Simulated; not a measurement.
# Simulated STM of Pb(100)-(2x1) missing row

Aim: Tersoff-Hamann images and vacuum spectra of Pb(100)-(2x1) missing row.

Main program and level: unnamed code; plane-wave DFT, PBE, built-in PAW, in the first sound run; inputs show where later runs differ.

## 1. Set-up

The cell holds 7 atoms: 7 Pb. Cell: a = 7.000 Å, b = 3.500 Å, c = 24.425 Å, α = 90.0°, β = 90.0°, γ = 90.0°. Vacuum lies along c.

## 2. Relaxation

The structure is relaxed first, because levels and dipoles at a surface follow the positions of the outer atoms.

Contents of input.yaml:

```yaml
crystal:
  lattice:
    - [7.0003571337, 0.0, 0.0]
    - [0.0, 3.5001785669, 0.0]
    - [0.0, 0.0, 24.425]
  atoms:
    - { symbol: Pb, position: [0.25, 0.5, 0.3480040942] }
    - { symbol: Pb, position: [0.75, 0.5, 0.3480040942] }
    - { symbol: Pb, position: [0.0, 0.0, 0.4493346981] }
    - { symbol: Pb, position: [0.5, 0.0, 0.4493346981] }
    - { symbol: Pb, position: [0.25, 0.5, 0.5506653019] }
    - { symbol: Pb, position: [0.75, 0.5, 0.5506653019] }
    - { symbol: Pb, position: [0.0, 0.0, 0.6519959058] }
kpoints:
  mp_grid: { grid: [4, 8, 1] }
hamiltonian:
  xc: pbe
scf:
  occupations: { method: fermi_dirac, width: 0.1 }
  convergence: { dr2_threshold: 1.0e-08 }
efield:
  axis: 3
  dipole_correction: true
  ramp_position: 0.97
  ramp_width: 0.06
relax:
  f_tol: 0.015
  max_steps: 90
  constraints: [{ sites: [0, 1, 2, 3] }]
output:
  write_potential: true
  write_density: true
  volumetric_format: npy
```

Run with:

```sh
$ dft run input.yaml --threads 2 --pin off --max-ram 3072MiB --backend cpu --events-out ev --progress --plain --runs-dir out
```

Numbers of over 12 decimals in the logs are rounded to 6 here.

The log of the run:

```text
Engine: dft, aarch64-unknown-linux-gnu
Pseudopotentials: kind: paw
Pseudopotential: Pb, paw, valence charge 14, recommended cutoff 420 eV (normal), Pb.paw
Functional definition: PBE
  parameter kappa = 0.804
  parameter beta = 0.066725
  exchange = pbe_x(kappa = kappa, mu = beta*pi^2/3)
  correlation = pbe_c(beta = beta)
Crystal: 7 atoms, lattice volume = 598.474 Å³
Basis set: ecut = 420 eV, 11677 PW (Γ), exchange–correlation on 96×48×360 points (8 copies of the dense FFT grid, shifted against one another)
Bands: 59, of which v1, the nominal top of the filled ones, is band 49 counted from 1 (48 counted from 0)
Symmetry: 4 space group operations
Space group: Pmm2 (ITA 25), of the structure as read, at distance tolerance 8.4e-5 Å
k-points: 15 of 32
Non-local potential: Pb, projectors of the file, l = 0: 2, l = 1: 2, l = 2: 2, l = 3: 2
PAW form: soft (Blöchl's): semilocal exchange-correlation on the pseudo side does not see the compensation charge
PAW one-centre angular grid: Pb, 590 points (default); XC on 64 Gauss nodes
Initial density: superposition of atomic densities (neutral atoms: chi_scale 0, normalization atom), corrected by the library's trained network
Initial wavefunctions: pseudopotential atomic-orbital guess
Functional: x = pbe(κ = 0.804, μ = 0.219515), c = pbe(β = 0.066725)
SCF iter   1: F=—  HF=-83343.769680 eV  |F-HF|=—  |Δ(HF+E_count)|=         —  Δρ=1.50e-3  dr2=1.09e-1  ethr=1.77e-3  p=0.013 e·Å  D=3.89e-3 V/Å  ΔV_dip=-0.09 eV  dr2_dipole=3.84e-2  V_vac-E_F(+/−)=3.65/3.75 eV  ⟨swp⟩=9.4  Hψ=3742  notcnv=0
efield: sawtooth ramp at fractional position 0.9700 (set: `efield.ramp_position`, or a place that a band, a saddle search or an elastic batch's reference lends), width 0.0600; the density the first Hamiltonian is built on has a dipole p = 0.013 e·Å; the dipole correction subtracts the counter field D = 3.89e-3 V/Å, which shifts the + side's vacuum level by -0.09 eV against the − side's; the planar-averaged density in the ramp window peaks in size at 7.8e-6 e/Å³
preconditioner: auto → LDOS  [metal: Δε(μ)=0.048 eV  Ē_g=15.530 eV  σ=0.100 eV  W_gap=0.12  n_scr=76 (ndim 8)  ℏωp=15.0 eV  f_vac=0.569  D(μ)=3.72/eV (n_scr^D=18)  β→1.0]
SCF iter   2: F=—  HF=-83343.761950 eV  |F-HF|=—  |Δ(HF+E_count)|=   7.73e-3  Δρ=5.67e-4  dr2=4.25e-3  ethr=1.11e-4  p=-0.006 e·Å  D=-1.69e-3 V/Å  ΔV_dip=0.04 eV  dr2_dipole=1.62e-4  V_vac-E_F(+/−)=3.87/3.83 eV  ⟨swp⟩=2.5  Hψ=1270  notcnv=0  defer=8
SCF iter   3: F=—  HF=-83343.762439 eV  |F-HF|=—  |Δ(HF+E_count)|=   4.89e-4  Δρ=3.82e-4  dr2=1.84e-3  ethr=4.33e-6  p=-0.007 e·Å  D=-2.06e-3 V/Å  ΔV_dip=0.05 eV  dr2_dipole=5.61e-6  V_vac-E_F(+/−)=3.87/3.82 eV  ⟨swp⟩=2.0  Hψ=1666  notcnv=0  defer=8
SCF iter   4: F=—  HF=-83343.762081 eV  |F-HF|=—  |Δ(HF+E_count)|=   3.58e-4  Δρ=9.17e-5  dr2=1.42e-4  ethr=1.88e-6  p=-0.007 e·Å  D=-2.04e-3 V/Å  ΔV_dip=0.05 eV  dr2_dipole=1.86e-6  V_vac-E_F(+/−)=3.88/3.83 eV  ⟨swp⟩=2.5  Hψ=1521  notcnv=0  defer=8
SCF iter   5: F=—  HF=-83343.762068 eV  |F-HF|=—  |Δ(HF+E_count)|=   1.22e-5  Δρ=3.99e-5  dr2=2.56e-5  ethr=1.45e-7  p=-0.007 e·Å  D=-2.11e-3 V/Å  ΔV_dip=0.05 eV  dr2_dipole=1.61e-6  V_vac-E_F(+/−)=3.88/3.83 eV  ⟨swp⟩=2.9  Hψ=1702  notcnv=0  defer=8
SCF iter   6: F=—  HF=-83343.762036 eV  |F-HF|=—  |Δ(HF+E_count)|=   3.26e-5  Δρ=1.03e-5  dr2=1.35e-6  ethr=2.61e-8  p=-0.007 e·Å  D=-2.15e-3 V/Å  ΔV_dip=0.05 eV  dr2_dipole=6.35e-8  V_vac-E_F(+/−)=3.88/3.83 eV  ⟨swp⟩=2.3  Hψ=1467  notcnv=0  defer=8
SCF iter   7: F=—  HF=-83343.762250 eV  |F-HF|=—  |Δ(HF+E_count)|=   2.14e-4  Δρ=2.54e-6  dr2=7.00e-8  ethr=1.38e-9  p=-0.007 e·Å  D=-2.17e-3 V/Å  ΔV_dip=0.05 eV  dr2_dipole=3.01e-9  V_vac-E_F(+/−)=3.88/3.83 eV  ⟨swp⟩=2.0  Hψ=1621  notcnv=0  defer=8
SCF iter   8: F=—  HF=-83343.762250 eV  |F-HF|=—  |Δ(HF+E_count)|=   5.25e-8  Δρ=9.86e-7  dr2=1.10e-8  ethr=1.02e-11  p=-0.007 e·Å  D=-2.17e-3 V/Å  ΔV_dip=0.05 eV  dr2_dipole=1.71e-10  V_vac-E_F(+/−)=3.88/3.83 eV  ⟨swp⟩=10.7  Hψ=6634  notcnv=0
SCF iter   9: F=-83343.762250 eV  HF=-83343.762250 eV  |F-HF|=8.44e-10  |Δ(HF+E_count)|=   6.11e-9  Δρ=2.61e-7  dr2=9.13e-10  ethr=1.02e-11  p=-0.007 e·Å  D=-2.17e-3 V/Å  ΔV_dip=0.05 eV  dr2_dipole=6.64e-11  V_vac-E_F(+/−)=3.88/3.83 eV  ⟨swp⟩=9.3  Hψ=5771  notcnv=0
SCF 1 converged in 9 iterations: F = -83343.762250 eV  dr2 = 9.13e-10
  greatest PAW one-centre occupation: 0.979 electrons in one spin orbital (limit 2), on the Pb atom at site 6 (counted from 0), in its partial waves of l = 2
relax step   1: F+E_penalty+E_count = -83343.76225027 eV  Δ(F+E_penalty+E_count) = +0.000e0 eV  max|allowed force component| = 4.838e-1 eV/Å  Δτ_max = 0.0000 Å  (9 SCF iters, accepted)
Initial density: handed on by an earlier stage of this run
Initial wavefunctions: those handed on with the density
iter 1 solved again at ethr=1.40e-4 eV; its pass at ethr=3.10e-3 eV (dr2=1.37e-1 eV) is discarded
SCF iter   1: F=—  HF=-83343.878608 eV  |F-HF|=—  |Δ(HF+E_count)|=         —  Δρ=1.30e-3  dr2=1.39e-1  ethr=1.40e-4  p=-0.007 e·Å  D=-2.17e-3 V/Å  ΔV_dip=0.05 eV  dr2_dipole=5.27e-2  V_vac-E_F(+/−)=3.91/3.86 eV  ⟨swp⟩=1.1  Hψ=3414  notcnv=0  defer=6
efield: sawtooth ramp at fractional position 0.9700 (set: `efield.ramp_position`, or a place that a band, a saddle search or an elastic batch's reference lends), width 0.0600; the density the first Hamiltonian is built on has a dipole p = -0.007 e·Å; the dipole correction subtracts the counter field D = -2.17e-3 V/Å, which shifts the + side's vacuum level by +0.05 eV against the − side's; the planar-averaged density in the ramp window peaks in size at 5.4e-7 e/Å³
preconditioner: auto → LDOS  [metal: Δε(μ)=0.084 eV  Ē_g=15.543 eV  σ=0.100 eV  W_gap=0.20  n_scr=76 (ndim 8)  ℏωp=15.0 eV  f_vac=0.568  D(μ)=3.73/eV (n_scr^D=18)  β→1.0]
SCF iter   2: F=—  HF=-83343.869722 eV  |F-HF|=—  |Δ(HF+E_count)|=   8.89e-3  Δρ=3.36e-4  dr2=2.88e-3  ethr=1.40e-4  p=-0.020 e·Å  D=-5.99e-3 V/Å  ΔV_dip=0.15 eV  dr2_dipole=4.73e-5  V_vac-E_F(+/−)=4.00/3.85 eV  ⟨swp⟩=1.8  Hψ=900  notcnv=0  defer=6
SCF iter   3: F=—  HF=-83343.869616 eV  |F-HF|=—  |Δ(HF+E_count)|=   1.06e-4  Δρ=2.00e-4  dr2=5.06e-4  ethr=2.94e-6  p=-0.018 e·Å  D=-5.41e-3 V/Å  ΔV_dip=0.13 eV  dr2_dipole=1.86e-7  V_vac-E_F(+/−)=3.98/3.85 eV  ⟨swp⟩=2.1  Hψ=1537  notcnv=0  defer=6
SCF iter   4: F=—  HF=-83343.869525 eV  |F-HF|=—  |Δ(HF+E_count)|=   9.15e-5  Δρ=4.85e-5  dr2=2.83e-5  ethr=5.16e-7  p=-0.017 e·Å  D=-5.18e-3 V/Å  ΔV_dip=0.13 eV  dr2_dipole=3.09e-6  V_vac-E_F(+/−)=3.98/3.85 eV  ⟨swp⟩=2.0  Hψ=1517  notcnv=0  defer=6
[...]
SCF iter   3: F=—  HF=-83343.879949 eV  |F-HF|=—  |Δ(HF+E_count)|=   3.23e-5  Δρ=1.01e-4  dr2=1.46e-4  ethr=7.43e-7  p=-0.023 e·Å  D=-7.00e-3 V/Å  ΔV_dip=0.17 eV  dr2_dipole=6.72e-7  V_vac-E_F(+/−)=4.02/3.85 eV  ⟨swp⟩=2.1  Hψ=1511  notcnv=0  defer=9
SCF iter   4: F=—  HF=-83343.879927 eV  |F-HF|=—  |Δ(HF+E_count)|=   2.17e-5  Δρ=2.13e-5  dr2=5.22e-6  ethr=1.49e-7  p=-0.023 e·Å  D=-6.89e-3 V/Å  ΔV_dip=0.17 eV  dr2_dipole=1.10e-7  V_vac-E_F(+/−)=4.02/3.85 eV  ⟨swp⟩=2.0  Hψ=1501  notcnv=0  defer=9
SCF iter   5: F=—  HF=-83343.880118 eV  |F-HF|=—  |Δ(HF+E_count)|=   1.91e-4  Δρ=6.85e-6  dr2=6.03e-7  ethr=5.33e-9  p=-0.023 e·Å  D=-6.88e-3 V/Å  ΔV_dip=0.17 eV  dr2_dipole=1.69e-8  V_vac-E_F(+/−)=4.02/3.85 eV  ⟨swp⟩=2.2  Hψ=1579  notcnv=0  defer=9
SCF iter   6: F=—  HF=-83343.880119 eV  |F-HF|=—  |Δ(HF+E_count)|=   1.70e-7  Δρ=3.58e-6  dr2=1.32e-7  ethr=6.15e-10  p=-0.023 e·Å  D=-6.86e-3 V/Å  ΔV_dip=0.17 eV  dr2_dipole=2.11e-9  V_vac-E_F(+/−)=4.02/3.85 eV  ⟨swp⟩=2.0  Hψ=1500  notcnv=0  defer=9
SCF iter   7: F=-83343.880119 eV  HF=-83343.880119 eV  |F-HF|=1.46e-11  |Δ(HF+E_count)|=   1.17e-8  Δρ=5.77e-7  dr2=7.27e-9  ethr=1.02e-11  p=-0.023 e·Å  D=-6.86e-3 V/Å  ΔV_dip=0.17 eV  dr2_dipole=4.16e-10  V_vac-E_F(+/−)=4.02/3.85 eV  ⟨swp⟩=8.2  Hψ=7125  notcnv=0
SCF 3 converged in 7 iterations: F = -83343.880119 eV  dr2 = 7.27e-9
relax step   3: F+E_penalty+E_count = -83343.88011855 eV  Δ(F+E_penalty+E_count) = -1.040e-2 eV  max|allowed force component| = 8.225e-2 eV/Å  Δτ_max = 0.0557 Å  (7 SCF iters, accepted)
SCF iter   1: F=—  HF=-83343.881387 eV  |F-HF|=—  |Δ(HF+E_count)|=         —  Δρ=2.58e-4  dr2=6.24e-4  ethr=6.46e-5  p=-0.023 e·Å  D=-6.86e-3 V/Å  ΔV_dip=0.17 eV  dr2_dipole=1.52e-4  V_vac-E_F(+/−)=4.02/3.85 eV  ⟨swp⟩=3.7  Hψ=1614  notcnv=0  defer=9
efield: sawtooth ramp at fractional position 0.9700 (set: `efield.ramp_position`, or a place that a band, a saddle search or an elastic batch's reference lends), width 0.0600; the density the first Hamiltonian is built on has a dipole p = -0.023 e·Å; the dipole correction subtracts the counter field D = -6.86e-3 V/Å, which shifts the + side's vacuum level by +0.17 eV against the − side's; the planar-averaged density in the ramp window peaks in size at 4.7e-7 e/Å³
preconditioner: auto → LDOS  [metal: Δε(μ)=0.071 eV  Ē_g=15.548 eV  σ=0.100 eV  W_gap=0.17  n_scr=76 (ndim 8)  ℏωp=15.0 eV  f_vac=0.568  D(μ)=3.81/eV (n_scr^D=18)  β→1.0]
SCF iter   2: F=—  HF=-83343.881403 eV  |F-HF|=—  |Δ(HF+E_count)|=   1.61e-5  Δρ=8.60e-5  dr2=1.84e-4  ethr=6.37e-7  p=-0.021 e·Å  D=-6.40e-3 V/Å  ΔV_dip=0.16 eV  dr2_dipole=6.33e-5  V_vac-E_F(+/−)=4.01/3.85 eV  ⟨swp⟩=2.1  Hψ=1637  notcnv=0  defer=9
SCF iter   3: F=—  HF=-83343.881394 eV  |F-HF|=—  |Δ(HF+E_count)|=   9.79e-6  Δρ=3.21e-5  dr2=1.07e-5  ethr=1.88e-7  p=-0.021 e·Å  D=-6.44e-3 V/Å  ΔV_dip=0.16 eV  dr2_dipole=2.95e-7  V_vac-E_F(+/−)=4.01/3.85 eV  ⟨swp⟩=2.0  Hψ=1492  notcnv=0  defer=9
SCF iter   4: F=—  HF=-83343.881373 eV  |F-HF|=—  |Δ(HF+E_count)|=   2.02e-5  Δρ=1.69e-5  dr2=3.95e-6  ethr=1.09e-8  p=-0.021 e·Å  D=-6.41e-3 V/Å  ΔV_dip=0.16 eV  dr2_dipole=5.41e-7  V_vac-E_F(+/−)=4.01/3.85 eV  ⟨swp⟩=2.3  Hψ=1523  notcnv=0  defer=9
SCF iter   5: F=—  HF=-83343.881596 eV  |F-HF|=—  |Δ(HF+E_count)|=   2.22e-4  Δρ=5.00e-6  dr2=3.36e-7  ethr=4.03e-9  p=-0.021 e·Å  D=-6.41e-3 V/Å  ΔV_dip=0.16 eV  dr2_dipole=7.62e-8  V_vac-E_F(+/−)=4.01/3.85 eV  ⟨swp⟩=2.1  Hψ=1431  notcnv=0  defer=9
SCF iter   6: F=—  HF=-83343.881596 eV  |F-HF|=—  |Δ(HF+E_count)|=   6.26e-9  Δρ=9.64e-7  dr2=1.06e-8  ethr=3.43e-10  p=-0.021 e·Å  D=-6.41e-3 V/Å  ΔV_dip=0.16 eV  dr2_dipole=3.67e-10  V_vac-E_F(+/−)=4.01/3.85 eV  ⟨swp⟩=2.0  Hψ=1489  notcnv=0  defer=9
SCF iter   7: F=-83343.881596 eV  HF=-83343.881596 eV  |F-HF|=7.28e-11  |Δ(HF+E_count)|=   9.07e-9  Δρ=4.17e-7  dr2=2.13e-9  ethr=1.02e-11  p=-0.021 e·Å  D=-6.41e-3 V/Å  ΔV_dip=0.16 eV  dr2_dipole=2.12e-11  V_vac-E_F(+/−)=4.01/3.85 eV  ⟨swp⟩=9.1  Hψ=5918  notcnv=0
SCF 4 converged in 7 iterations: F = -83343.881596 eV  dr2 = 2.13e-9
relax step   4: F+E_penalty+E_count = -83343.88159571 eV  Δ(F+E_penalty+E_count) = -1.477e-3 eV  max|allowed force component| = 5.116e-3 eV/Å  Δτ_max = 0.0380 Å  (7 SCF iters, accepted)
NSCF: frozen V_eff on 15 k-points
the band table was solved once a step of the walk had ended and its energy, with any forces and stress, was formed, with the checks that follow a solve (4064 applications of the Hamiltonian). They found nothing against the state; the energy, forces and stress were not computed again (output.eigenvalues in the input reference)
WARN: The output density's exchange-correlation potential varies sharply where the density is thin. Do not read a vacuum level from v_tot or v_xc, or from such a field of the output density. On a cell that repeats whose density bears no net charge and no dipole along the vacuum's axis use v_es (v_loc + v_h of the components); under efield.dipole_correction with no amplitude use v_es + v_field, which holds any externa [...]
SCF converged after 7 iterations
Free energy (F): -83343.881596 eV
Harris-Foulkes:  -83343.881596 eV  (|F-HF|=7.28e-11)
Internal energy: -83343.753410 eV  (E = F + TS)
E sigma→0 (E₀):  -83343.817503 eV
Entropy (-TS):   -0.128186 eV (-18.312 meV/atom)
Fermi energy:    1.318415 eV
Dipole field:    D = -0.006414 V/Å  (p = -0.021212 e·Å, saw-weighted, corrected)
Work function:   Φ+ = 4.0106 eV   Φ− = 3.8540 eV
Levels:          The Fermi level and band energies are counted from a zero that moves with the ramp; work functions are not
--- Per-component energies (eV) ---
  E_band       = -1185.161377
  E_kinetic    = 2016.726306
  E_local      = -65146.556061  (includes V_loc(G=0)·N_el)
  E_nonlocal   = 2446.504137
  E_hartree    = 31381.747846
  E_xc         = -1541.325036
  E_vxc        = -921.742582  (∫ρ·V_xc dr)
  E_paw        = -72838.926616  (= ΣΔE_a)
  E_vpaw       = -2343.294029  (= ΣTr[D̂ρ^β])
  E_aug_tail   = 0.000342  (compensation charges beyond the density's cutoff)
  E_efield     = 0.000068  (sawtooth field / dipole correction)
  E_vefield    = -0.297993  (∫n·V_field dr)
  E_ewald      = 20338.075604
  E_smearing   = -0.128186  (= −TS)
  E_closure    = 0.000000  (closes the sum)
  Σ components = -83343.881596   (vs F -83343.881596, Δ=0.00e0)
--- Forces (eV/Å), atoms counted from 1 ---
  atom   1  Pb     0.07015597    -0.00000000     0.13872107
  atom   2  Pb    -0.07015597     0.00000000     0.13872107
  atom   3  Pb    -0.00000000     0.00000000    -0.07349428
  atom   4  Pb    -0.00000000     0.00000000    -0.20751306
  atom   5  Pb    -0.00391297    -0.00000000     0.00434069
  atom   6  Pb     0.00391297     0.00000000     0.00434069
  atom   7  Pb     0.00000000    -0.00000000    -0.00511553
  max |Σ_I F_I| component: 6.47e-7 eV/Å
--- Band table (eV; the first three rows and the last of 15) ---
  k-point 0: bands = [... 45 lower, -0.6510, 0.6028, 1.3694, 2.7450, 3.0021, 3.9944, 4.1396, 4.2192, ... 6 higher]
  k-point 1: bands = [... 45 lower, -0.5086, 0.7797, 1.2039, 2.4580, 2.8596, 3.0686, 3.3325, 4.2160, ... 6 higher]
  k-point 2: bands = [... 45 lower, -0.2505, -0.1542, 0.8754, 1.1476, 1.6497, 2.6809, 2.6900, 2.9631, ... 6 higher]
  k-point 14: bands = [... 45 lower, -0.9332, -0.3347, -0.2301, -0.1870, 2.4908, 2.5592, 2.6390, 2.6908, ... 6 higher]
--- Relaxed structure (4 steps of the walk, 4 accepted, 0 SCFs on fresh bases) ---
  F+E_penalty+E_count = -83343.88159571 eV   max|allowed force component| = 5.116e-3 eV/Å
  atoms:
    - { symbol: Pb, position: [0.250000, 0.5, 0.348004] }
    - { symbol: Pb, position: [0.750000, 0.5, 0.348004] }
    - { symbol: Pb, position: [0.0, 0.0, 0.449335] }
    - { symbol: Pb, position: [0.500000, 0.0, 0.449335] }
    - { symbol: Pb, position: [0.242928, 0.5, 0.559021] }
    - { symbol: Pb, position: [0.757072, 0.5, 0.559021] }
    - { symbol: Pb, position: [0, 0, 0.651345] }
```

Wall time 2.5 min (2 threads of Arm Neoverse N1, shared host); peak memory 0.94 GiB; 4.9 min of CPU time.

Step by step:

| step | energy less that of the first step (eV) | largest force component (eV/Å) |
| --- | --- | --- |
| 1 | 0.0000 | 0.4838 |
| 2 | -0.1075 | 0.1763 |
| 3 | -0.1179 | 0.0823 |
| 4 | -0.1193 | 0.0051 |

The run keeps the 4 symmetry operations that it works with, so distortions that break them were not tested.

The atoms that moved most (Å):

| atom | dx | dy | dz | length |
| --- | --- | --- | --- | --- |
| Pb6 | 0.050 | 0.000 | 0.204 | 0.210 |
| Pb5 | -0.050 | 0.000 | 0.204 | 0.210 |
| Pb7 | 0.000 | 0.000 | -0.016 | 0.016 |

This step gave:

```yaml
energy_at_zero_smearing: -83343.8175 eV
work_function_upper_face: 4.011 eV
work_function_lower_face: 3.854 eV
dipole_along_the_normal: -0.02121 e·Å
step_between_the_vacuum_levels: 0.1567 eV
```

The relaxation took 4 steps and lowered the energy by 0.12 eV; the largest force on the free atoms ends at 0.0051 eV/Å.

The work function of the upper face is 4.01 eV.

(Continued in part 2 of 3.)

[Logs are printed without paths, hosts, clocks, repeated set-up lines and the standing remarks that a program may print on its own settings, such as how far it seeks lower states.]

[Hosts, paths, dates, database ids (printed as entryN), source tags and the programs' standing remarks are cut or masked in the printed files.]
